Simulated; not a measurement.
## Bands, cutoff and cost in G0W0 for YAs (honeycomb monolayer)

How do accuracy and time trade against each other in G0W0 on YAs (honeycomb monolayer)?

Method: G0W0 on PBE, plane waves, PAW.

Most raw output is cut from this account.

### 1. Starting point

The cell holds 2 atoms: 1 Y and 1 As. Its edges and angles: a = 4.699 Å, b = 4.699 Å, c = 23.200 Å, α = 90.0°, β = 90.0°, γ = 120.0°. Vacuum lies along c.

As a file:

```
Y As
1.0
     4.69854    0.00000    0.00000
    -2.34927    4.06905    0.00000
     0.00000    0.00000   23.20000
Y As
1 1
Cartesian
  0.0000 2.7127 11.5993
  2.3493 1.3564 11.6007
```

The structure was relaxed with PBE. The runs that relaxed it are not among those shown. The default PAW set here is soft_2. Its files were made with PBE. The Coulomb interaction is cut off across the vacuum.

### 2. 96 empty bands, screening to 21 eV

G0W0 replaces the xc potential by the self-energy, built once from these orbitals. Only a window of levels is corrected, while the sums run over the empty bands that the input names.

input.yaml

```yaml
crystal:
  lattice:
    - [4.6985374882, 0.0, 0.0]
    - [-2.3492687441, 4.0690528254, 0.0]
    - [0.0, 0.0, 23.2]
  atoms:
    - { symbol: "Y", position: [0.3333333333, 0.6666666667, 0.4999703186] }
    - { symbol: As, position: [0.6666666667, 0.3333333333, 0.5000296814] }
  periodic: [true, true, false]
kpoints:
  mp_grid: { grid: [6, 6, 1] }
hamiltonian:
  xc: pbe
scf:
  occupations: { method: fixed }
gw:
  n_empty_bands: 96
  ecut_chi: 21.0
  qp_bands: [v2, c2]
  qp_kpoints: band_edges
  screening: { model: contour_deformation }
```

Run with:

```
> dft run input.yaml --threads 8 --pin off --max-ram 13824MiB --backend cpu --events-out ev --progress --plain --runs-dir out
```

Wall time 14 s (8 threads of Arm Neoverse V1, shared host); peak memory 1.7 GiB; 1.7 min of CPU time.

Numbers from this step:

```
bands summed                                 : 109
plane waves in the screening matrix          : 95
q-points in the mesh                         : 36
G0W0 gap on the mesh                         : 2.658 eV
k of the valence top                         : 0, -0.5, 0
k of the conduction bottom                   : 0, 0, 0
starting gap on the mesh                     : 1.668 eV
Z at the valence top                         : 0.7397
Z at the conduction bottom                   : 0.7574
least direct G0W0 gap on the computed points : 3.371 eV
```

The gap on the mesh goes from 1.67 eV to 2.66 eV, a correction of +0.99 eV. Between the two edge states, bare exchange in place of the xc potential would open the gap by 5.94 eV, and correlation takes back 4.95 eV.

### 3. 274 empty bands, screening to 42 eV

Bands and screening cutoff are moved together, since each hides the error of the other.

input.yaml: that of step 2 with these lines changed.

```diff
@@ -16,4 +16,4 @@
 gw:
-  n_empty_bands: 96
-  ecut_chi: 21.0
+  n_empty_bands: 274
+  ecut_chi: 42.0
   qp_bands: [v2, c2]
```

Wall time 60 s (8 threads); peak memory 4.7 GiB.

This step gave:

| Item | Value |
| --- | --- |
| bands summed | 287 |
| plane waves in the screening matrix | 295 |
| q-points in the mesh | 36 |
| G0W0 gap on the mesh | 2.866 eV |
| k of the valence top | 0, -0.5, 0 |
| k of the conduction bottom | 0, 0, 0 |
| starting gap on the mesh | 1.668 eV |
| Z at the valence top | 0.7303 |
| Z at the conduction bottom | 0.7556 |
| least direct G0W0 gap on the computed points | 3.450 eV |

Against the run with 6×6×1 mesh, 96 empty bands, screening to 21 eV, the gap moves by +0.21 eV.

### 4. 589 empty bands, screening to 70 eV

input.yaml: that of step 3 with these lines changed.

```diff
@@ -15,5 +15,6 @@
   occupations: { method: fixed }
+  convergence: { dr2_threshold: 1.0e-10 }
 gw:
-  n_empty_bands: 274
-  ecut_chi: 42.0
+  n_empty_bands: 589
+  ecut_chi: 70.0
   qp_bands: [v2, c2]
```

It took 4.4 min on 8 threads; peak memory 10 GiB; 34 min of CPU time.

This step gave:

```
bands summed                                 : 602
plane waves in the screening matrix          : 589
G0W0 gap on the mesh                         : 3.045 eV
k of the valence top                         : 0, -0.5, 0
k of the conduction bottom                   : 0, 0, 0
starting gap on the mesh                     : 1.668 eV
least direct G0W0 gap on the computed points : 3.531 eV
```

Against the run with 6×6×1 mesh, 274 empty bands, screening to 42 eV, the gap moves by +0.18 eV.

### 5. 1083 empty bands, screening to 105 eV

input.yaml: that of step 4 with these lines changed.

```diff
@@ -15,6 +15,5 @@
   occupations: { method: fixed }
-  convergence: { dr2_threshold: 1.0e-10 }
 gw:
-  n_empty_bands: 589
-  ecut_chi: 70.0
+  n_empty_bands: 1083
+  ecut_chi: 105.0
   qp_bands: [v2, c2]
```

Wall time 22 min (8 threads); peak memory 8.7 GiB; 2.6 h of CPU time.

This step gave:

- bands summed: 1096
- plane waves in the screening matrix: 1059
- G0W0 gap on the mesh: 3.159 eV
- k of the valence top: 0, -0.5, 0
- k of the conduction bottom: 0, 0, 0
- starting gap on the mesh: 1.668 eV
- least direct G0W0 gap on the computed points: 3.578 eV

Against the run with 6×6×1 mesh, 589 empty bands, screening to 70 eV, the gap moves by +0.11 eV.

### 6. Changing the k mesh: 3×3×1 mesh, 274 empty bands, screening to 42 eV

A second mesh at equal bands and cutoff isolates the sampling error. Bands and cutoff differ from the step before, so it is read against an earlier run that matches them.

input.yaml: that of step 5 with these lines changed.

```diff
@@ -10,3 +10,3 @@
 kpoints:
-  mp_grid: { grid: [6, 6, 1] }
+  mp_grid: { grid: [3, 3, 1] }
 hamiltonian:
@@ -16,4 +16,4 @@
 gw:
-  n_empty_bands: 1083
-  ecut_chi: 105.0
+  n_empty_bands: 274
+  ecut_chi: 42.0
   qp_bands: [v2, c2]
```

The job ended after 21 s (8 threads; peak memory 2.3 GiB; 2.1 min of CPU time).

This step gave:

```yaml
bands_summed: 287
plane_waves_in_the_screening_matrix: 295
g0w0_gap_on_the_mesh: 3.237 eV
k_of_the_valence_top: 0, 0.3333, 0
k_of_the_conduction_bottom: 0, 0, 0
starting_gap_on_the_mesh: 1.913 eV
least_direct_g0w0_gap_on_the_computed_points: 3.466 eV
```

Against the run with 6×6×1 mesh, 274 empty bands, screening to 42 eV, the gap moves by +0.37 eV, while the start moved by +0.25 eV. A band edge is found at another k point on this mesh.

### 7. Convergence and cost

Times are wall times on 8 threads of Arm Neoverse V1, shared host, good to a factor of about two.

```tsv
mesh	files	frequency	bands summed	cutoff (eV)	start (eV)	G0W0 (eV)	time	host memory (GiB)
6×6×1	default PAW	contour deformation	109	21	1.668	2.658	14 s	1.7
6×6×1	default PAW	contour deformation	287	42	1.668	2.866	60 s	4.7
6×6×1	default PAW	contour deformation	602	70	1.668	3.045	4.4 min	10
6×6×1	default PAW	contour deformation	1096	105	1.668	3.159	22 min	8.7
3×3×1	default PAW	contour deformation	287	42	1.913	3.237	21 s	2.3
```

How the two edges are built up, in eV (the quasiparticle level is the starting level plus Σx plus Σc less Vxc):

```tsv
run	edge	start	Σx	Σc	Vxc	Z	QP
109 bands	valence top	-4.50	-16.01	1.82	-13.95	0.74	-4.74
109 bands	conduction bottom	-2.83	-3.75	-3.14	-7.64	0.76	-2.08
287 bands	valence top	-4.50	-16.01	1.50	-13.95	0.73	-5.05
287 bands	conduction bottom	-2.83	-3.75	-3.24	-7.64	0.76	-2.18
602 bands	valence top	-4.50	-16.01	1.26	-13.95	0.73	-5.29
602 bands	conduction bottom	-2.83	-3.75	-3.30	-7.64	0.76	-2.24
1096 bands	valence top	-4.50	-16.01	1.11	-13.95	0.72	-5.44
1096 bands	conduction bottom	-2.83	-3.75	-3.34	-7.64	0.76	-2.28
```

### 8. Results

| Property | Result |
| --- | --- |
| 109 bands, 21 eV | 2.658 eV |
| 287 bands, 42 eV | 2.866 eV |
| 602 bands, 70 eV | 3.045 eV |
| 1096 bands, 105 eV | 3.159 eV |
| estimated limit in bands and cutoff | 3.30 eV |
| mesh and start | 6×6×1, PBE |

**Reading.** A line in one over the bands through the two highest rungs gives 3.30 eV, +0.14 eV from the top rung; the pair below gives 3.21 eV, so the estimate is still climbing. The rungs stand 0.64 eV (109 bands), 0.43 eV (287 bands), 0.25 eV (602 bands) and 0.14 eV (1096 bands) from it. From 109 to 1096 bands the gap moves by +0.50 eV while the time grows 96-fold. Σc changes by −0.71 eV at the valence top and −0.21 eV at the conduction bottom, so the valence edge carries most of the change. On the 3×3×1 mesh in place of 6×6×1 the gap differs by +0.37 eV, of which +0.25 eV is already in the start. The mesh in the plane is coarse for a sheet; gap and any exciton binding can still move on denser ones. The many-body steps are scalar-relativistic: spin-orbit coupling is not in them.

[Paths, hosts, dates, memory and timing lines, banners, echoed tables and standing remarks are left out of the program output.]

[Logs are printed without paths, hosts, clocks, repeated set-up lines and the standing remarks that a program may print on its own settings, such as how far it seeks lower states.]

[Runs of the session that timed out or met a known fault of the program may be left out.]

[Cells called generated may have been cut or substituted from an entry of the Crystallography Open Database or the Materials Project.]

[Hosts, paths, dates, database ids (printed as entryN), source tags and the programs' standing remarks are cut or masked in the printed files.]
